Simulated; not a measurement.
## 1T-NiO2 bilayer (AA) in a perpendicular field

What dipole does a perpendicular field induce in the 1T-NiO2 bilayer (AA), and does the gap follow? A positive field points along +c.

Main program and level: unnamed code; plane-wave DFT, r2SCAN-D4, built-in PAW, in the first sound run; inputs show where later runs differ.

## 1. Starting point

The cell holds 6 atoms: 4 O and 2 Ni. Its edges and angles: a = 2.590 Å, b = 2.590 Å, c = 44.780 Å, α = 90.0°, β = 90.0°, γ = 120.0°. Regions: layer 1: 1T-NiO2, 3 atoms (2 O and 1 Ni); layer 2: 1T-NiO2, 3 atoms (2 O and 1 Ni). Vacuum lies along c.

## 2. Relaxing the slab

The starting cell is a guess, so the in-plane lattice and the atoms are relaxed first, with the slab cut off from its images along the normal.

input.yaml

```yaml
crystal:
  lattice:
    - [2.589848, 0.0, 0.0]
    - [-1.294924, 2.2428741599, 0.0]
    - [0.0, 0.0, 44.7796383986]
  atoms:
    - { symbol: O, position: [0.6666666667, 0.3333333333, 0.4231834083] }
    - { symbol: Ni, position: [0.0, 0.0, 0.4454013099] }
    - { symbol: O, position: [0.3333333333, 0.6666666667, 0.4676192115] }
    - { symbol: O, position: [0.6666666667, 0.3333333333, 0.5323807885] }
    - { symbol: Ni, position: [0.0, 0.0, 0.5545986901] }
    - { symbol: O, position: [0.3333333333, 0.6666666667, 0.5768165917] }
  periodic: [true, true, false]
kpoints:
  mp_grid: { grid: [12, 12, 1] }
hamiltonian:
  xc: r2scan
  dispersion: d4
scf:
  occupations: { method: fermi_dirac, width: 0.05 }
  convergence: { dr2_threshold: 1.0e-09 }
relax:
  f_tol: 0.004
  max_steps: 90
  cell: {}
output:
  write_potential: true
  write_density: true
  volumetric_format: npy
```

Launch:

```sh
> dft run input.yaml --threads 4 --pin off --max-ram 6144MiB --backend cpu --events-out ev --progress --plain --runs-dir out
```

Numbers of over 12 decimals in the logs are rounded to 6 here.

The log of the run:

```text
Warning: relax.cell: scf.convergence.dr2_threshold = 1e-9 eV is looser than the 2.10583807038e-10 eV advised for a relaxation that steers and ends on the stress (1e-10 eV for each atom of the cell: 6, times the square of relax.cell.stress_2d_tol = 0.05 N/m over 16.9 Å (the atoms' height at the walk's start and 5 Å past either face), 2.962e-2 GPa, over a crystal's default 0.05). What an SCF threshold leaves in a stress goes as its square root, and in the free energy as the threshold itself, and one threshold admits the most on a small cell: [figures from the program's tests cut] Set scf.convergence.dr2_threshold to 2.10583807038e-10 eV or tighter. [rest of the remark cut]
Engine: dft, aarch64-unknown-linux-gnu
Pseudopotentials: kind: paw
Pseudopotential: O, paw, valence charge 6, recommended cutoff 500 eV (meta_gga), O.paw
Pseudopotential: Ni, paw, valence charge 18, recommended cutoff 500 eV (meta_gga), Ni.paw
Functional definition: r2SCAN
  parameter k0 = 0.174
  parameter k1 = 0.065
  parameter a1 = 4.9479
  exchange = r2scan_x(k0 = k0, k1 = k1, a1 = a1)
  correlation = r2scan_c
Crystal: 6 atoms, lattice volume = 260.112 Å³
Basis set: ecut = 500 eV, 6667 PW (Γ), exchange–correlation on 80×80×1440 points (64 copies of the dense FFT grid, shifted against one another)
Bands: 36, of which v1, the nominal top of the filled ones, is band 30 counted from 1 (29 counted from 0)
Symmetry: 12 space group operations
Space group: P-3m1 (ITA 164), of the structure as read, at distance tolerance 6.4e-5 Å
k-points: 19 of 144
Non-local potential: O, projectors of the file, l = 0: 2, l = 1: 2, l = 2: 1
Non-local potential: Ni, projectors of the file, l = 0: 3, l = 1: 2, l = 2: 3, l = 3: 1
PAW form: soft (Blöchl's): semilocal exchange-correlation on the pseudo side does not see the compensation charge
PAW frozen core: O, regenerated for the run's functional (the file was generated under x = pbe(κ = 0.804, μ = 0.219515), c = pbe(β = 0.066725))
PAW frozen core: Ni, regenerated for the run's functional (the file was generated under x = pbe(κ = 0.804, μ = 0.219515), c = pbe(β = 0.066725))
PAW one-centre angular grid: O, 302 points (default); XC on 160 Gauss nodes
PAW one-centre angular grid: Ni, 590 points (default); XC on 160 Gauss nodes
Initial density: superposition of atomic densities (neutral atoms: chi_scale 0, normalization atom), corrected by the library's trained network
Initial wavefunctions: pseudopotential atomic-orbital guess
Functional: x = r2scan, c = r2scan; τ floored in thin density (d = 2e-4 eV/Å³)
SCF iter   1: F=—  HF=-13959.034202 eV  |F-HF|=—  |Δ(HF+E_count)|=         —  Δρ=1.34e-2  dr2=3.42e-1  dr2_τ=4.02e-1  ethr=1.77e-3  ⟨swp⟩=15.7  Hψ=5201  notcnv=0
preconditioner: auto → Resta (q_TF=auto, 2.137 Å⁻¹)  ε∞=2.6  [insulator: Δε(μ)=2.056 eV  Ē_g=12.163 eV  σ=0.050 eV  W_gap=1.00  n_scr=30 (ndim 8)  ℏωp=15.3 eV  f_vac=0.785  D(μ)=0.00/eV (n_scr^D=0)  ε∞_Penn≈2.6  vacuum switching on, ρ_ref=1.1e-2 e/Å³]
SCF iter   2: F=—  HF=-13959.380326 eV  |F-HF|=—  |Δ(HF+E_count)|=   3.46e-1  Δρ=2.24e-2  dr2=8.97e-1  dr2_τ=3.32e-2  ethr=5.70e-4  ⟨swp⟩=5.1  Hψ=2070  notcnv=0  defer=22  recentre
SCF iter   3: F=—  HF=-13959.270973 eV  |F-HF|=—  |Δ(HF+E_count)|=   1.09e-1  Δρ=6.29e-3  dr2=6.79e-2  dr2_τ=1.89e-3  ethr=5.70e-4  ⟨swp⟩=4.0  Hψ=1469  notcnv=0  defer=22
SCF iter   4: F=—  HF=-13959.273296 eV  |F-HF|=—  |Δ(HF+E_count)|=   2.32e-3  Δρ=3.35e-3  dr2=3.46e-2  dr2_τ=2.48e-3  ethr=1.13e-4  ⟨swp⟩=3.7  Hψ=1655  notcnv=0  defer=23
SCF iter   5: F=—  HF=-13959.274838 eV  |F-HF|=—  |Δ(HF+E_count)|=   1.54e-3  Δρ=2.43e-3  dr2=1.30e-2  dr2_τ=5.81e-4  ethr=5.77e-5  ⟨swp⟩=4.3  Hψ=1242  notcnv=0  defer=23
SCF iter   6: F=—  HF=-13959.273082 eV  |F-HF|=—  |Δ(HF+E_count)|=   1.76e-3  Δρ=4.32e-4  dr2=1.51e-4  dr2_τ=2.66e-5  ethr=2.16e-5  ⟨swp⟩=3.4  Hψ=1300  notcnv=0  defer=23
SCF iter   7: F=—  HF=-13959.273206 eV  |F-HF|=—  |Δ(HF+E_count)|=   1.25e-4  Δρ=1.00e-4  dr2=1.85e-5  dr2_τ=1.25e-6  ethr=2.52e-7  ⟨swp⟩=4.1  Hψ=1884  notcnv=0  defer=23
SCF iter   8: F=—  HF=-13959.273240 eV  |F-HF|=—  |Δ(HF+E_count)|=   3.37e-5  Δρ=3.06e-5  dr2=2.36e-6  dr2_τ=2.16e-7  ethr=3.08e-8  ⟨swp⟩=2.8  Hψ=1362  notcnv=0  defer=23
SCF iter   9: F=—  HF=-13959.273288 eV  |F-HF|=—  |Δ(HF+E_count)|=   4.75e-5  Δρ=1.54e-5  dr2=4.91e-7  dr2_τ=2.71e-8  ethr=3.93e-9  ⟨swp⟩=3.2  Hψ=1464  notcnv=0  defer=23
SCF iter  10: F=—  HF=-13959.273288 eV  |F-HF|=—  |Δ(HF+E_count)|=   3.68e-7  Δρ=6.95e-6  dr2=1.13e-7  dr2_τ=3.89e-9  ethr=8.18e-10  ⟨swp⟩=3.2  Hψ=1409  notcnv=0  defer=23
SCF iter  11: F=—  HF=-13959.273288 eV  |F-HF|=—  |Δ(HF+E_count)|=   7.08e-9  Δρ=1.38e-6  dr2=3.15e-9  dr2_τ=2.47e-10  ethr=1.89e-10  ⟨swp⟩=3.4  Hψ=1352  notcnv=0  defer=23
SCF iter  12: F=—  HF=-13959.273288 eV  |F-HF|=—  |Δ(HF+E_count)|=   3.94e-9  Δρ=5.36e-7  dr2=1.26e-9  dr2_τ=3.96e-11  ethr=1.67e-12  ⟨swp⟩=13.7  Hψ=6301  notcnv=0
SCF iter  13: F=-13959.273288 eV  HF=-13959.273288 eV  |F-HF|=4.35e-10  |Δ(HF+E_count)|=  1.40e-10  Δρ=2.16e-7  dr2=3.02e-10  dr2_τ=1.68e-11  ethr=1.67e-12  ⟨swp⟩=10.8  Hψ=4965  notcnv=0
SCF 1 converged in 13 iterations: F = -13959.273288 eV  dr2 = 3.02e-10
  greatest PAW one-centre occupation: 1.000 electrons in one spin orbital (limit 2), on the Ni atom at site 4 (counted from 0), in its partial waves of l = 0
relax step   1: F+E_penalty+E_count = -13959.27328798 eV  Δ(F+E_penalty+E_count) = +0.000e0 eV  max|allowed force component| = 7.178e-1 eV/Å  Δτ_max = 0.0000 Å  P = +39.648 N/m  Ω = 260.112 Å³  fix = [c, alpha, beta]  reactions: c +0.000 N/m  (13 SCF iters, accepted)
Crystal: 6 atoms, lattice volume = 276.835 Å³
Basis set: ecut = 500 eV, 6967 PW (Γ), exchange–correlation on 80×80×1440 points (64 copies of the dense FFT grid, shifted against one another)
Initial density: handed on by an earlier stage of this run
Initial wavefunctions: those handed on with the density
iter 1 solved again at ethr=1.60e-3 eV; its pass at ethr=3.10e-3 eV (dr2=9.61e-1 eV) is discarded
SCF iter   1: F=—  HF=-13957.035354 eV  |F-HF|=—  |Δ(HF+E_count)|=         —  Δρ=4.19e-2  dr2=9.56e-1  dr2_τ=6.85e0  ethr=1.60e-3  ⟨swp⟩=1.9  Hψ=5047  notcnv=0
preconditioner: auto → Resta (q_TF=auto, 2.115 Å⁻¹)  ε∞=2.6  [insulator: Δε(μ)=1.718 eV  Ē_g=11.757 eV  σ=0.050 eV  W_gap=1.00  n_scr=30 (ndim 8)  ℏωp=14.8 eV  f_vac=0.798  D(μ)=0.00/eV (n_scr^D=0)  ε∞_Penn≈2.6  vacuum switching on, ρ_ref=1.0e-2 e/Å³]
SCF iter   2: F=—  HF=-13959.677772 eV  |F-HF|=—  |Δ(HF+E_count)|=    2.64e0  Δρ=3.02e-2  dr2=2.50e0  dr2_τ=1.65e-1  ethr=1.59e-3  ⟨swp⟩=4.4  Hψ=1620  notcnv=0  defer=2  recentre
[...]
relax step   9: F+E_penalty+E_count = -13960.16113132 eV  Δ(F+E_penalty+E_count) = -1.113e-2 eV  max|allowed force component| = 1.153e-3 eV/Å  Δτ_max = 0.0000 Å  P = +0.119 N/m  Ω = 298.102 Å³  fix = [c, alpha, beta]  reactions: c +0.000 N/m  stress off target by 1.19e-1 N/m on what of the cell is left free  SCF on the basis re-selected at this cell (its energy is not comparable with the rows above)  (11 SCF iters)
relax step  10: F+E_penalty+E_count = -13960.16110744 eV  Δ(F+E_penalty+E_count) = +2.388e-5 eV  max|allowed force component| = 8.790e-5 eV/Å  Δτ_max = 0.0009 Å  P = +0.001 N/m  Ω = 298.279 Å³  energy of the carried Pulay correction = -3.940e-5 eV  fix = [c, alpha, beta]  reactions: c +0.000 N/m  (8 SCF iters, accepted)
iter 1 solved again at ethr=1.64e-7 eV; its pass at ethr=3.10e-3 eV (dr2=9.82e-5 eV) is discarded
SCF iter   1: F=—  HF=-13960.160974 eV  |F-HF|=—  |Δ(HF+E_count)|=         —  Δρ=1.49e-5  dr2=1.48e-8  dr2_τ=1.81e-9  ethr=1.64e-7  ⟨swp⟩=6.4  Hψ=7848  notcnv=0
eigensolver tolerance schedule: the retry pair's looser diagonalisation over-reported the residual by 6650.32 of it (diagonalisation noise at 0.54 of the residual, at the tolerance the schedule requests for it); recorded, not acted on — ethr = c·dr2/N_el stays at c = 1.0e-1
preconditioner: auto → Resta (q_TF=auto, 2.088 Å⁻¹)  ε∞=2.6  [insulator: Δε(μ)=1.536 eV  Ē_g=11.356 eV  σ=0.050 eV  W_gap=1.00  n_scr=28 (ndim 8)  ℏωp=14.3 eV  f_vac=0.798  D(μ)=0.00/eV (n_scr^D=0)  ε∞_Penn≈2.6  vacuum switching on, ρ_ref=9.4e-3 e/Å³]
SCF iter   2: F=—  HF=-13960.161099 eV  |F-HF|=—  |Δ(HF+E_count)|=   1.25e-4  Δρ=7.48e-6  dr2=4.54e-9  dr2_τ=2.03e-7  ethr=2.46e-11  ⟨swp⟩=6.3  Hψ=3219  notcnv=0
SCF iter   3: F=—  HF=-13960.161132 eV  |F-HF|=—  |Δ(HF+E_count)|=   3.32e-5  Δρ=3.42e-6  dr2=1.28e-8  dr2_τ=4.31e-9  ethr=7.56e-12  ⟨swp⟩=4.4  Hψ=2169  notcnv=0  recentre
SCF iter   4: F=—  HF=-13960.161142 eV  |F-HF|=—  |Δ(HF+E_count)|=   9.82e-6  Δρ=1.29e-6  dr2=3.77e-9  dr2_τ=3.70e-10  ethr=7.56e-12  ⟨swp⟩=4.2  Hψ=1927  notcnv=0
iter 5 met the thresholds in force, and the SCF goes on: an eigenvalue changes by 5.47 meV, over its tolerance of 1.08 meV (output.eigenvalues, Limitations)
SCF iter   5: F=-13960.161143 eV  HF=-13960.161143 eV  |F-HF|=1.43e-8  |Δ(HF+E_count)|=   1.24e-6  Δρ=1.27e-7  dr2=6.77e-11  dr2_τ=1.24e-11  ethr=1.67e-12  ⟨swp⟩=20.4  Hψ=6677  notcnv=0
iter 6 met the thresholds in force, and the SCF goes on: an eigenvalue changes by 4.44 meV, over its tolerance of 1.03 meV (output.eigenvalues, Limitations)
SCF iter   6: F=-13960.161143 eV  HF=-13960.161143 eV  |F-HF|=4.60e-9  |Δ(HF+E_count)|=   8.87e-9  Δρ=1.73e-7  dr2=9.67e-11  dr2_τ=2.98e-12  ethr=1.00e-12  ⟨swp⟩=11.7  Hψ=4916  notcnv=0
Mixer restart at iter 6: flushing history
SCF iter   7: F=-13960.161143 eV  HF=-13960.161143 eV  |F-HF|=7.91e-9  |Δ(HF+E_count)|=   6.25e-9  Δρ=1.34e-6  dr2=7.64e-9  dr2_τ=2.21e-10  ethr=1.00e-12  ⟨swp⟩=2.6  Hψ=1290  notcnv=0  κ⁻¹=1.0e0(r=1)
SCF iter   8: F=-13960.161143 eV  HF=-13960.161143 eV  |F-HF|=4.06e-10  |Δ(HF+E_count)|=   1.02e-9  Δρ=2.17e-7  dr2=1.85e-10  dr2_τ=3.84e-12  ethr=1.00e-12  ⟨swp⟩=13.4  Hψ=5985  notcnv=0
SCF 11 converged in 8 iterations: F = -13960.161143 eV  dr2 = 1.85e-10
relax step  11: F+E_penalty+E_count = -13960.16114296 eV  Δ(F+E_penalty+E_count) = -3.552e-5 eV  max|allowed force component| = 4.995e-5 eV/Å  Δτ_max = 0.0000 Å  P = +0.001 N/m  Ω = 298.279 Å³  fix = [c, alpha, beta]  reactions: c +0.000 N/m  stress off target by 7.24e-4 N/m on what of the cell is left free  SCF on the basis re-selected at this cell (its energy is not comparable with the rows above)  (8 SCF iters)
basis re-selected at this cell: Δ(F+E_penalty+E_count) = -3.552e-5 eV, ΔP = -0.000 N/m vs the last step (what re-selecting the basis moved, of the pressure what is left beyond the Pulay correction that the steps carried, after the strain that the cell walked since its last selection, with what the two solves' SCF thresholds leave and, on support functions, any second-order correction that the steps lacked; it is no m [...]
WARN: The output density's exchange-correlation potential varies sharply where the density is thin. Do not read a vacuum level from v_tot or v_xc, or from such a field of the output density. On a cell that repeats whose density bears no net charge and no dipole along the vacuum's axis use v_es (v_loc + v_h of the components); under efield.dipole_correction with no amplitude use v_es + v_field, which holds any externa [...]
SCF converged after 8 iterations
an eigenvalue changed by more than its tolerance at an iteration that met the thresholds in force, so the SCF went on 2 times, its first undamped step at iteration 6: the last check found none over its tolerance
Free energy (F): -13960.161143 eV
Harris-Foulkes:  -13960.161143 eV  (|F-HF|=4.06e-10)
Internal energy: -13960.161143 eV  (E = F + TS)
E sigma→0 (E₀):  -13960.161143 eV
Entropy (-TS):   -0.000000 eV (-0.000 meV/atom)
Fermi energy:    -7.764451 eV
--- Per-component energies (eV) ---
  E_band       = -2007.374011
  E_kinetic    = 1251.636576
  E_local      = -428095.216701  (includes V_loc(G=0)·N_el)
  E_nonlocal   = 1447.486971
  E_hartree    = 212608.092821
  E_xc         = -449.438503
  E_vxc        = -653.923168  (∫ρ·V_xc dr)
  E_paw        = -3901.177413  (= ΣΔE_a)
  E_vpaw       = -1217.790640  (= ΣTr[D̂ρ^β])
  E_aug_tail   = 0.004330  (compensation charges beyond the density's cutoff)
  E_vtau       = 44.246767  (kinetic-family band-sum trace: ∫τ·v_τ [+ j·A + Jᵃ·Aᵃ] dr)
  E_ewald      = 203179.557603
  E_disp       = -0.378927  (pairwise vdW)
  E_core_change = -0.727901  (= ΣΔE_core)
  E_smearing   = -0.000000  (= −TS)
  E_closure    = -0.000000  (closes the sum)
  Σ components = -13960.161143   (vs F -13960.161143, Δ=0.00e0)
--- Forces (eV/Å), atoms counted from 1 ---
  atom   1  O      0.00000000     0.00000000    -0.00000276
  atom   2  Ni    -0.00000000    -0.00000000    -0.00004114
  atom   3  O      0.00000000    -0.00000000     0.00004995
  atom   4  O      0.00000000     0.00000000    -0.00004995
  atom   5  Ni    -0.00000000     0.00000000     0.00004114
  atom   6  O      0.00000000    -0.00000000     0.00000276
  max |Σ_I F_I| component: 2.30e-17 eV/Å
--- 2D stress c σ (N/m, compression-positive) ---
        0.000724      -0.000000       0.000000
       -0.000000       0.000724      -0.000000
        0.000000      -0.000000       0.000000
  P = ½ c Tr σ = 0.0007 N/m
--- Band table (eV; the first three rows and the last of 19) ---
  k-point 0: bands = [... 26 lower, -9.4259, -9.4259, -8.9452, -8.6754, -5.7732, -5.7732, -5.7400, -5.7400, ... 2 higher]
  k-point 1: bands = [... 26 lower, -9.3389, -9.3104, -8.8556, -8.5708, -6.0058, -5.9859, -5.8252, -5.7882, ... 2 higher]
  k-point 2: bands = [... 26 lower, -9.2459, -9.0953, -8.8573, -8.5655, -6.5600, -6.4966, -5.9301, -5.8858, ... 2 higher]
  k-point 18: bands = [... 26 lower, -9.5014, -9.5014, -9.4161, -9.4161, -6.6220, -6.6220, -6.4301, -6.4301, ... 2 higher]
  the weakly bound empty levels are not read free of the cell's end (no_gap_told)
--- Relaxed structure (9 steps of the walk, 8 accepted, 2 SCFs on fresh bases) ---
  F+E_penalty+E_count = -13960.16114296 eV   max|allowed force component| = 4.995e-5 eV/Å   (the final SCF, on the basis selected at the relaxed cell)
  cell:  # Å, volume = 298.2792 Å³
    - [2.773357, 0.0, 0]
    - [-1.386679, 2.401798, 0]
    - [0, 0, 44.7796383986]
  atoms:
    - { symbol: O, position: [0.666667, 0.333333, 0.429678] }
    - { symbol: Ni, position: [6.7533768988760194e-18, 0, 0.450678] }
    - { symbol: O, position: [0.333333, 0.666667, 0.471636] }
    - { symbol: O, position: [0.666667, 0.333333, 0.528364] }
    - { symbol: Ni, position: [-6.7533768988760156e-18, 0, 0.549322] }
    - { symbol: O, position: [0.333333, 0.666667, 0.570322] }
```

Wall time 2 min (4 threads of Arm Neoverse V1, shared host); peak memory 1.6 GiB.

This run has no spin polarisation, although Ni can carry a moment.

The steps of the relaxation:

```
step  energy less that of the first step (eV)  largest force component (eV/Å)  volume (Å³)
   1                                   0.0000                          0.7178       260.11
   2                                  -0.6261                          0.4011       276.84
   3                                  -0.8690                          0.1372       294.42
   4                                  -0.8645                          0.2415       294.29
   5                                  -0.8748                          0.0145       296.04
   6                                  -0.8765                          0.0142       298.06
   7                                  -0.8767                          0.0015       298.13
   8                                  -0.8767                          0.0001       298.10
  9*                                  -0.8878                          0.0012       298.10
  10                                  -0.8878                          0.0001       298.28
 11*                                  -0.8879                          0.0001       298.28
```

Relaxation steps marked * repeat the geometry before them on a plane-wave basis chosen anew for their cell, so energy and pressure can jump there. Relaxation step 4 was tried and not accepted.

Forces are held to the 12 operations that the run works with; a distortion that breaks them can't arise in this run.

```csv
cell as run,before,after,change
a (Å),2.590,2.773,+7.1 %
b (Å),2.590,2.773,+7.1 %
```

The atoms that moved most (Å, along periodic axes as changes of fractional coordinates times the final cell, across vacuum about the mean position):

```csv
atom,dx,dy,dz,length
O6,0.000,0.000,-0.291,0.291
O1,0.000,0.000,0.291,0.291
Ni5,0.000,0.000,-0.236,0.236
Ni2,0.000,0.000,0.236,0.236
O3,0.000,0.000,0.180,0.180
O4,0.000,0.000,-0.180,0.180
```

The relaxed structure:

```cif
data_structure
_symmetry_space_group_name_H-M 'P 1'
_symmetry_Int_Tables_number 1
_cell_length_a 2.7734
_cell_length_b 2.7734
_cell_length_c 44.7796
_cell_angle_alpha 90.000
_cell_angle_beta 90.000
_cell_angle_gamma 120.000
_cell_volume 298.28
loop_
_atom_site_label
_atom_site_type_symbol
_atom_site_fract_x
_atom_site_fract_y
_atom_site_fract_z
_atom_site_occupancy
O1 O 0.66667 0.33333 0.42968 1
Ni2 Ni 0.00000 0.00000 0.45068 1
O3 O 0.33333 0.66667 0.47164 1
O4 O 0.66667 0.33333 0.52836 1
Ni5 Ni 0.00000 0.00000 0.54932 1
O6 O 0.33333 0.66667 0.57032 1
```

The lattice constant a goes from 2.590 to 2.773 Å.

(Continued in part 2 of 4.)

[Logs are printed without paths, hosts, clocks, repeated set-up lines and the standing remarks that a program may print on its own settings, such as how far it seeks lower states.]

[Hosts, paths, dates, database ids (printed as entryN), source tags and the programs' standing remarks are cut or masked in the printed files.]

[Maps of the electrostatic potential energy from the program leave out the sawtooth potential of an applied field or a dipole correction, so their vacuum need not be flat; planar profiles and work functions include it.]
